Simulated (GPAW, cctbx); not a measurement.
# (CdSe)1(CdTe)1: what bonding does to one electron reflection, worked out

(CdSe)1(CdTe)1, P-4m2 (no. 115), a = 4.5278 Å, b = 4.5278 Å, c = 6.3902 Å, α = 90.00°, β = 90.00°, γ = 90.00°.

```
atom  mult.    x    y       z
 Te1      1  1/2  1/2     1/2
 Cd1      2  1/2    0  0.7670
 Se1      1    0    0       0
```

The cell is a (CdSe)1(CdTe)1 superlattice along [001] of the zinc-blende type, started at the mean lattice constant and relaxed freely, with no substrate.

A DFT run (GPAW, PBE, 450 eV, 6×6×4 k-points (along the axes of the calculation cell), Fermi–Dirac width 0.1 eV) gives the static X-ray structure factor of 100 as 16.467 e for the conventional cell; superposed free atoms give 16.526 e. **Problem.** Find the Fourier component V of the crystal potential and the two-beam extinction distance at 300 kV in both cases.

### 1. Geometry

The cell volume is Ω = 131.00 Å³ and d(100) = 4.5278 Å, so g = 1/d = 0.2209 Å⁻¹.

### 2. The nuclei

Electrons feel nuclei as well as electrons, so the nuclear charges are summed with the same phases.

Phase sums Σ exp(2πi h·x), turned so that the total is real and positive: Te +1.000, Cd 0.000, Se -1.000. Then F_Z = 52 × (+1.000) + 48 × (0.000) + 34 × (-1.000) = 18.00 e. The electron term has the same sign for this reflection.

### 3. Mott–Bethe

Poisson's equation, term by term, gives V = (e/4πε₀)(F_Z − F)/(πΩg²), with e/4πε₀ = 14.3996 V Å.

The prefactor is 14.3996 × 4.5278²/(π × 131.00) = 0.71728 V per electron. Free atoms: (18.00 − 16.526) × 0.71728 = 1.057 V. Crystal: (18.00 − 16.467) × 0.71728 = 1.100 V. F changes by -0.36 % and V by +4.0 %: the same 0.06 e is measured against F_Z − F = 1.5 e in place of F = 16.5 e.

### 4. Extinction distance

In the two-beam case ξ = 1/(λU) with U = 2γm₀eV/h², that is ξ = 150.41 V Å²/(γλV).

At 300 kV, λ = 0.01969 Å and γ = 1.5871. Free atoms: ξ = 4553 Å. Crystal: ξ = 4378 Å. The thickness fringes go as sin²(πt/ξ), so the two patterns slip by a quarter of a period when t|1/ξ₁ − 1/ξ₀| = 1/4, at t ≈ 2844 nm, thicker than usual samples. Thermal motion, absorption and many-beam coupling, left out here, change a real pattern.

### 5. Answer

V(100) is 1.10 V against 1.06 V, and ξ is 4378 against 4553 Å. Limits: static atoms, two beams.

Run times and hardware (Cd2TeSe), on shared hosts:

| program | run | level | atoms | k-mesh | cutoff | hardware | wall time |
| --- | --- | --- | --- | --- | --- | --- | --- |
| GPAW | relaxation | PBE | 4 | 5×5×4 | 570 eV | 4 MPI ranks of Arm Neoverse V1 | 44 s |
| GPAW | SCF and density | PBE | 4 | 6×6×4 | 450 eV | 4 MPI ranks of Arm Neoverse V1 | 12 s |
| cctbx | structure factors | – | – | – | – | 1 thread of Arm Neoverse V1 | 0.24 s |

Each time is that of one step. Some steps read the files of earlier runs, which need not all be listed here.

[Outputs are excerpts: Python notices, other lines and further rows are left out; steps that failed or that the build refused (PBEsol, TPSS) are not shown.]

[Logs are printed without paths, hosts, clocks, repeated set-up lines and the standing remarks that a program may print on its own settings, such as how far it seeks lower states.]
